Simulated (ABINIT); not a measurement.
# LiHF2 (R-3m): a self-consistent loop beyond G0W0, cycle by cycle

Wanted: G0W0 and self-consistent gaps of LiHF2 (R-3m), with the cost of the cycles.

Method: LDA and many-body steps on it, plane waves, in ABINIT 10.8.3.

### Step 1. The starting structure

It takes space group R-3m (No. 166, trigonal). Conventional cell: a = 2.934 Å, b = 2.934 Å, c = 13.100 Å, α = 90.00°, β = 90.00°, γ = 120.00°. Li has 6 F at 1.99 Å nearest. H has 2 F at 1.14 Å nearest. F has 1 H at 1.14 Å and 3 Li at 1.99 Å nearest. Farther neighbours and most contacts between anions are not listed.

The cell and positions are those that the Materials Project relaxed with its own functionals (PBE, PBE+U or r2SCAN), kept fixed.

### Step 2. Empty states on the mesh, 4×4×4 mesh, 26 bands

This step: ABINIT 10.8.3; DFT, LDA, plane waves, norm-conserving pseudopotentials.

The sums over transitions need many empty states on a uniform mesh; this step solves for them.

The input, run.abi:

```
acell 3*1.0 Angstrom
rprim 
  1.466983587415 0.846963369091 4.366688724100
  -1.466983587415 0.846963369091 4.366688724100
  0.000000000000 -1.693926738182 4.366688724100
ntypat 3
znucl 3 1 9
natom 4
typat 1 2 3 3
xred 
  0.000000000000 0.000000000000 0.000000000000
  0.500000000000 0.500000000000 0.500000000000
  0.413301880000 0.413301880000 0.413301880000
  0.586698120000 0.586698120000 0.586698120000
pp_dirpath "pseudos"
pseudos "Li.upf, H.upf, F.upf"
ecut 36
ngkpt 4 4 4
nshiftk 1
shiftk 0 0 0
kptopt 1
chksymbreak 0
iscf -2
irdden 1
istwfk *1
nband 26
nbdbuf 4
tolwfr 1e-09
nstep 60
prtvol 0
indata_prefix "in"
outdata_prefix "out"
tmpdata_prefix "tmp"
```

The run is started by

```bash
$ OMP_NUM_THREADS=1 mpirun -n 4 abinit run.abi > log
```

Numbers of over 12 decimals in the logs are rounded to 6 here.

The log of the run:

```text
.Version 10.8.3 of ABINIT. v10.8.2 released Aug 2026.

 Symmetries : space group R-3 m (#166); Bravais hR (rhombohedral)
[... echo of the input left out ...]
== DATASET  1 ==================================================================
-   mpi_nproc: 4, omp_nthreads: 1 (-1 if OMP is not activated)

--- !DatasetInfo
iteration_state: {dtset: 1, }
dimensions: {natom: 4, nkpt: 13, mband: 26, nsppol: 1, nspinor: 1, nspden: 1, mpw: 2290, }
cutoff_energies: {ecut:  36.0, pawecutdg:  -1.0, }
[...]
-0.10904    0.19618    0.36890    0.51640    0.58138    0.63051    0.63051    0.77187
   0.77187    0.83396    0.92270    0.92270    0.99077    0.99077    1.03180    1.06822
   1.18782    1.19515
 prteigrs : prtvol=0 or 1, do not print more k-points.

== END DATASET(S) ==============================================================
================================================================================

 -outvars: echo values of variables after computation  --------
            nband          26
             nkpt          13
          spgroup         166
 [... the other variables as echoed above ...]

 Calculation completed.
```

Run time: 5.1 s. Hardware: 4 MPI ranks of Arm Neoverse V2, shared host; peak memory 0.28 GiB; 20 s of CPU time.

Numbers from this step:

```
gap                                                           : 8.102 eV
k of the valence top                                          : 0.5, 0.5, 0.5
k of the conduction bottom                                    : 0, 0, 0
least direct gap                                              : 8.305 eV
k points computed                                             : 13
lowest point of the top converged band, above the valence top : 28.29 eV
```

On this mesh the gap is 8.102 eV.

The density comes from a self-consistent run that is not shown.

### Step 3. Screening, 4×4×4 mesh, 22 bands, screening to 87.1 eV

The RPA dielectric matrix is built and inverted for each q.

This step: RPA screening on LDA, plane waves, norm-conserving pseudopotentials.

run.abi: that of step 2 with these lines changed.

```diff
@@ -22,10 +22,11 @@
 chksymbreak 0
-iscf -2
-irdden 1
 istwfk *1
-nband 26
-nbdbuf 4
-tolwfr 1e-09
-nstep 60
-prtvol 0
+occopt 1
+irdwfk 1
+optdriver 3
+nband 22
+ecuteps 3.2
+inclvkb 2
+awtr 1
+symchi 1
 indata_prefix "in"
```

The log of the run:

```text
.Version 10.8.3 of ABINIT. v10.8.2 released Aug 2026.

 Symmetries : space group R-3 m (#166); Bravais hR (rhombohedral)
[... echo of the input left out ...]
== DATASET  1 ==================================================================
-   mpi_nproc: 4, omp_nthreads: 1 (-1 if OMP is not activated)

--- !DatasetInfo
iteration_state: {dtset: 1, }
dimensions: {natom: 4, nkpt: 13, mband: 22, nsppol: 1, nspinor: 1, nspden: 1, mpw: 2290, }
cutoff_energies: {ecut:  36.0, pawecutdg:  -1.0, }
electrons: {nelect:   1.80000000E+01, charge:   0.00000000E+00, occopt:   1.00000000E+00, tsmear:   1.00000000E-02, }

 SCREENING: Calculation of the susceptibility and dielectric matrices

 Based on a program developped by R.W. Godby, V. Olevano, G. Onida, and L. Reining.
 Incorporated in ABINIT by V. Olevano, G.-M. Rignanese, and M. Torrent.
.Using double precision arithmetic ; gwpc =  8

[... cell and pseudopotentials left out ...]
--------------------------------------------------------------------------------

 ==== K-mesh for the wavefunctions ====
 Number of points in the irreducible wedge :    13
[... list of points left out ...]
 Together with 12 symmetry operations and time-reversal symmetry
 yields    64 points in the full Brillouin Zone.

 ==== Q-mesh for the screening function ====
 Number of points in the irreducible wedge :    13
[... list of points left out ...]
 Together with 12 symmetry operations and time-reversal symmetry
 yields    64 points in the full Brillouin Zone.

 setmesh: FFT mesh size selected  =    32x   32x   32
          total number of points  =        32768

 vcoul_init : cutoff-mode = AUXILIARY_FUNCTION
 q-points for optical limit:   1
     1)      0.000010    0.000020    0.000030

- screening: taking advantage of time-reversal symmetry
- Maximum band index for partially occupied states nbvw = 9
- Remaining bands to be divided among processors   nbcw = 13
- Number of bands treated by each node ~3

 Number of electrons calculated from density =   18.0000; Expected =   18.0000
 average of density, n =  0.081937
 r_s =    1.4283
 omega_plasma =   27.6119 [eV]

 calculating chi0 at frequencies [eV] :
  1    0.000000E+00    0.000000E+00
  2    0.000000E+00    2.761194E+01

--------------------------------------------------------------------------------
  q-point number  1        q = ( 0.000000, 0.000000, 0.000000) [r.l.u.]
--------------------------------------------------------------------------------
[... chi0 elements left out ...]
 For q-point:  0.000010 0.000020 0.000030
  dielectric constant =   1.8663
  dielectric constant without local fields =   1.9197

  Average fulfillment of the sum rule on Im[epsilon] for q-point    1 :     23.08  [%]
[... wings left out ...]
  q-point number  2        q = ( 0.250000, 0.000000, 0.000000) [r.l.u.]
--------------------------------------------------------------------------------
[... chi0 elements left out ...]
  Average fulfillment of the sum rule on Im[epsilon] for q-point    2 :     32.34  [%]

 [... 11 further q-points ...]
```

It took 7 s on 4 MPI ranks; peak memory 0.65 GiB; 28 s of CPU time.

Numbers from this step:

```
ε∞ with local fields, on this mesh, along the program's q direction : 1.866
the same without local fields                                       : 1.920
plasma frequency                                                    : 27.61 eV
plane waves in the screening matrix                                 : 61
```

Local fields lower ε∞ by 3 %.

### Step 4. G0W0

The self-energy is evaluated for the states that the input lists, and the levels follow from it, in one-shot runs by the linearised quasiparticle equation.

This step: G0W0 on LDA, plane waves, norm-conserving pseudopotentials.

run.abi: that of step 3 with these lines changed.

```diff
@@ -25,8 +25,17 @@
 irdwfk 1
-optdriver 3
+optdriver 4
 nband 22
+gwcalctyp 0
+ecutsigx 36
+symsigma 1
+nkptgw 2
+kptgw 
+  0.5000000000 0.5000000000 0.5000000000
+  0.0000000000 0.0000000000 0.0000000000
+bdgw 
+  8 11
+  8 11
 ecuteps 3.2
-inclvkb 2
-awtr 1
-symchi 1
+irdscr 1
+ppmodel 1
 indata_prefix "in"
```

The log of the run:

```text
.Version 10.8.3 of ABINIT. v10.8.2 released Aug 2026.

 Symmetries : space group R-3 m (#166); Bravais hR (rhombohedral)
[... echo of the input left out ...]
== DATASET  1 ==================================================================
-   mpi_nproc: 4, omp_nthreads: 1 (-1 if OMP is not activated)

--- !DatasetInfo
iteration_state: {dtset: 1, }
dimensions: {natom: 4, nkpt: 13, mband: 22, nsppol: 1, nspinor: 1, nspden: 1, mpw: 2290, }
cutoff_energies: {ecut:  36.0, pawecutdg:  -1.0, }
electrons: {nelect:   1.80000000E+01, charge:   0.00000000E+00, occopt:   1.00000000E+00, tsmear:   1.00000000E-02, }

 SIGMA: Calculation of the GW corrections

 Based on a program developped by R.W. Godby, V. Olevano, G. Onida, and L. Reining.
 Incorporated in ABINIT by V. Olevano, G.-M. Rignanese, and M. Torrent.
.Using double precision arithmetic ; gwpc =  8

[... cell and pseudopotentials left out ...]
--------------------------------------------------------------------------------

 ==== K-mesh for the wavefunctions ====
 Number of points in the irreducible wedge :    13
[... list of points left out ...]
 Together with 12 symmetry operations and time-reversal symmetry
 yields    64 points in the full Brillouin Zone.

 ==== Q-mesh for screening function ====
 Number of points in the irreducible wedge :    13
[... list of points left out ...]
 Together with 12 symmetry operations and time-reversal symmetry
 yields    64 points in the full Brillouin Zone.

 vcoul_init : cutoff-mode = AUXILIARY_FUNCTION
 q-points for optical limit:   1
     1)      0.000010    0.000020    0.000030
 setmesh: FFT mesh size selected  =    48x   48x   48
          total number of points  =       110592

 Number of electrons calculated from density =   18.0000; Expected =   18.0000
 average of density, n =  0.081937
 r_s =    1.4283
 omega_plasma =   27.6119 [eV]

 === KS Band Gaps ===
  >>>> For spin  1
   Minimum direct gap =   8.3056 [eV], located at k-point      :   0.0000  0.0000  0.0000
   Fundamental gap    =   8.1022 [eV], Top of valence bands at :   0.5000  0.5000  0.5000
                                       Bottom of conduction at :   0.0000  0.0000  0.0000
 SIGMA fundamental parameters:
 PLASMON POLE MODEL  1
 number of plane-waves for SigmaX                 2267
 number of plane-waves for SigmaC and W             61
 number of plane-waves for wavefunctions          2267
 number of bands                                    22
 number of independent spin polarizations            1
 number of spinorial components                      1
 number of k-points in IBZ                          13
 number of q-points in IBZ                          13
 number of symmetry operations                      12
 number of k-points in BZ                           64
 number of q-points in BZ                           64
 number of frequencies for dSigma/dE                 9
 frequency step for dSigma/dE [eV]                0.25
 number of omega for Sigma on real axis              0
 max omega for Sigma on real axis  [eV]           0.00
 zcut for avoiding poles [eV]                     0.10

 EPSILON^-1 parameters (SCR file):
 dimension of the eps^-1 matrix on file             61
 dimension of the eps^-1 matrix used                61
 number of plane-waves for wavefunctions          2267
 number of bands                                    22
 number of q-points in IBZ                          13
 number of frequencies                               2
 number of real frequencies                          1
 number of imag frequencies                          1

 matrix elements of self-energy operator (all in [eV])

 Perturbative Calculation

--- !SelfEnergy_ee
iteration_state: {dtset: 1, }
kpoint     : [   0.500,    0.500,    0.500, ]
spin       : 1
KS_gap     :    8.980
QP_gap     :   14.278
Delta_QP_KS:    5.298
data: !SigmaeeData |
     Band     E0 <VxcDFT>   SigX SigC(E0)      Z dSigC/dE  Sig(E)    E-E0       E
        8  -2.764 -22.870 -31.005   4.888   0.832  -0.202 -25.571  -2.701  -5.465
        9  -2.764 -22.870 -31.005   4.888   0.832  -0.202 -25.571  -2.701  -5.465
       10   6.216 -10.500  -5.353  -2.265   0.901  -0.110  -7.903   2.597   8.813
       11   9.482 -12.487  -6.738  -2.450   0.893  -0.120  -9.541   2.947  12.429

--- !SelfEnergy_ee
iteration_state: {dtset: 1, }
kpoint     : [   0.000,    0.000,    0.000, ]
spin       : 1
KS_gap     :    8.306
QP_gap     :   13.506
Delta_QP_KS:    5.201
data: !SigmaeeData |
     Band     E0 <VxcDFT>   SigX SigC(E0)      Z dSigC/dE  Sig(E)    E-E0       E
        8  -2.967 -22.668 -30.855   4.896   0.831  -0.203 -25.405  -2.737  -5.704
        9  -2.967 -22.668 -30.855   4.896   0.831  -0.203 -25.405  -2.737  -5.704
       10   5.338 -11.080  -6.071  -2.277   0.902  -0.109  -8.617   2.464   7.802
       11  10.038  -9.600  -3.792  -2.485   0.904  -0.106  -6.595   3.004  13.043

== END DATASET(S) ==============================================================
================================================================================

 -outvars: echo values of variables after computation  --------
           etotal      0.0000000000E+00
            nband          22
             nkpt          13
          spgroup         166
 [... the other variables as echoed above ...]

 Calculation completed.
```

Run time: 2.6 s. Hardware: 4 MPI ranks; peak memory 0.2 GiB.

This step gave:

* G0W0 gap on the points computed: 13.27 eV
* starting gap on the mesh: 8.102 eV
* k of the valence top: 0.5, 0.5, 0.5
* k of the conduction bottom: 0, 0, 0
* Z at the valence top: 0.832
* Z at the conduction bottom: 0.902
* least direct G0W0 gap on the computed points: 13.51 eV

The gap on the mesh goes from 8.10 eV to 13.27 eV, a correction of +5.16 eV.

### Step 5. Self-consistent COHSEX, cycle 1

This step: self-consistent COHSEX on LDA, plane waves, norm-conserving pseudopotentials.

run.abi: that of step 4 with these lines changed.

```diff
@@ -27,15 +27,36 @@
 nband 22
-gwcalctyp 0
+gwcalctyp 27
 ecutsigx 36
-symsigma 1
-nkptgw 2
+symsigma 0
+nkptgw 13
 kptgw 
+  0.0000000000 0.0000000000 0.0000000000
+  0.2500000000 0.0000000000 0.0000000000
+  0.5000000000 0.0000000000 0.0000000000
+  0.2500000000 0.2500000000 0.0000000000
+  0.5000000000 0.2500000000 0.0000000000
+  -0.2500000000 0.2500000000 0.0000000000
+  0.5000000000 0.5000000000 0.0000000000
+  0.2500000000 0.2500000000 0.2500000000
+  0.5000000000 0.2500000000 0.2500000000
+  -0.2500000000 0.2500000000 0.2500000000
+  0.5000000000 0.5000000000 0.2500000000
+  -0.2500000000 0.5000000000 0.2500000000
   0.5000000000 0.5000000000 0.5000000000
-  0.0000000000 0.0000000000 0.0000000000
 bdgw 
-  8 11
-  8 11
+  1 15
+  1 15
+  1 15
+  1 15
+  1 15
+  1 15
+  1 15
+  1 15
+  1 15
+  1 15
+  1 15
+  1 15
+  1 15
 ecuteps 3.2
 irdscr 1
-ppmodel 1
 indata_prefix "in"
```

The log of the run:

```text
.Version 10.8.3 of ABINIT. v10.8.2 released Aug 2026.

 Symmetries : space group R-3 m (#166); Bravais hR (rhombohedral)
[... echo of the input left out ...]
== DATASET  1 ==================================================================
-   mpi_nproc: 4, omp_nthreads: 1 (-1 if OMP is not activated)

--- !DatasetInfo
iteration_state: {dtset: 1, }
dimensions: {natom: 4, nkpt: 13, mband: 22, nsppol: 1, nspinor: 1, nspden: 1, mpw: 2290, }
cutoff_energies: {ecut:  36.0, pawecutdg:  -1.0, }
electrons: {nelect:   1.80000000E+01, charge:   0.00000000E+00, occopt:   1.00000000E+00, tsmear:   1.00000000E-02, }

 SIGMA: Calculation of the GW corrections

 Based on a program developped by R.W. Godby, V. Olevano, G. Onida, and L. Reining.
 Incorporated in ABINIT by V. Olevano, G.-M. Rignanese, and M. Torrent.
.Using double precision arithmetic ; gwpc =  8

[... cell and pseudopotentials left out ...]
--------------------------------------------------------------------------------

 ==== K-mesh for the wavefunctions ====
 Number of points in the irreducible wedge :    13
[... list of points left out ...]
 Together with 12 symmetry operations and time-reversal symmetry
 yields    64 points in the full Brillouin Zone.

 ==== Q-mesh for screening function ====
 Number of points in the irreducible wedge :    13
[... list of points left out ...]
 Together with 12 symmetry operations and time-reversal symmetry
 yields    64 points in the full Brillouin Zone.

 vcoul_init : cutoff-mode = AUXILIARY_FUNCTION
 q-points for optical limit:   1
     1)      0.000010    0.000020    0.000030
 setmesh: FFT mesh size selected  =    48x   48x   48
          total number of points  =       110592

 Number of electrons calculated from density =   18.0000; Expected =   18.0000
[...]
QP_gap     :   20.194
Delta_QP_KS:    6.962
data: !SigmaeeData |
     Band     E_DFT   <VxcDFT>   E(N-1)  <Hhartree>   SigX  SigC[E(N-1)]    Z     dSigC/dE  Sig[E(N)]  DeltaE  E(N)_pert E(N)_diago
[...]
--- !SelfEnergy_ee
iteration_state: {dtset: 1, }
kpoint     : [   0.500,    0.500,    0.500, ]
spin       : 1
KS_gap     :    8.980
QP_gap     :   15.462
Delta_QP_KS:    6.482
data: !SigmaeeData |
     Band     E_DFT   <VxcDFT>   E(N-1)  <Hhartree>   SigX  SigC[E(N-1)]    Z     dSigC/dE  Sig[E(N)]  DeltaE  E(N)_pert E(N)_diago
[...]
14    16.772    -9.838    16.772    26.610    -3.116    -3.561     1.000     0.000    -6.677     3.161    19.932    19.933
       15    19.646   -10.406    19.646    30.052    -3.742    -3.626     1.000     0.000    -7.368     3.038    22.684    22.694

 New Fermi energy :        4.801312E-03 Ha ,    1.306504E-01 eV
 New Exchange energy :    -1.068766E+01 Ha ,   -2.908261E+02 eV

 === QP Band Gaps ===
  >>>> For spin  1
   Minimum direct gap =  14.5373 [eV], located at k-point      :   0.0000  0.0000  0.0000
   Fundamental gap    =  14.4597 [eV], Top of valence bands at :   0.5000  0.5000  0.5000
                                       Bottom of conduction at :   0.0000  0.0000  0.0000

 writing QP data on file : out_QPS

 Convergence of QP corrections
 >>>>> For spin  1 <<<<<
.  kptgw no:  1; Maximum DeltaE = ( -11.725   0.000) for band index:  1
.  kptgw no:  2; Maximum DeltaE = ( -11.726   0.000) for band index:  1
.  kptgw no:  3; Maximum DeltaE = ( -11.726   0.000) for band index:  1
[...]
.  kptgw no: 12; Maximum DeltaE = ( -11.726   0.000) for band index:  1
.  kptgw no: 13; Maximum DeltaE = ( -11.726   0.000) for band index:  1

== END DATASET(S) ==============================================================
================================================================================

 -outvars: echo values of variables after computation  --------
           etotal      0.0000000000E+00
            nband          22
             nkpt          13
          spgroup         166
 [... the other variables as echoed above ...]

 Calculation completed.
```

Elapsed: 61 s, on 4 MPI ranks; peak memory 1.9 GiB.

This step gave:

```yaml
quasiparticle_gap_on_the_mesh: 14.46 eV
gap_of_the_density_functional_on_the_mesh: 8.102 eV
k_of_the_valence_top: 0.5, 0.5, 0.5
k_of_the_conduction_bottom: 0, 0, 0
z_at_the_valence_top: 1
z_at_the_conduction_bottom: 1
least_direct_quasiparticle_gap_on_the_computed_points: 14.54 eV
```

Against G0W0 in ABINIT (4×4×4 mesh, 22 bands, screening to 87.1 eV, Godby-Needs plasmon pole), the gap moves by +1.193 eV.

(Continued in part 2 of 3.)

[Paths, hosts, dates, memory and timing lines, banners, echoed tables and standing remarks are left out of the program output.]

[Logs are printed without paths, hosts, clocks, repeated set-up lines and the standing remarks that a program may print on its own settings, such as how far it seeks lower states.]

[Runs of the session that timed out or met a known fault of the program may be left out.]

[Hosts, paths, dates, database ids (printed as entryN), source tags and the programs' standing remarks are cut or masked in the printed files.]

[G0W0 gaps are taken among the corrected bands and points alone; a level outside them can change the order at an edge.]

[Where the unnamed code stands beside ABINIT at settings called matched, ABINIT's density can come from a denser mesh and the files from another edition; pairs whose starting gaps differed by over 0.03 eV were left out, so agreement reads better than it is.]
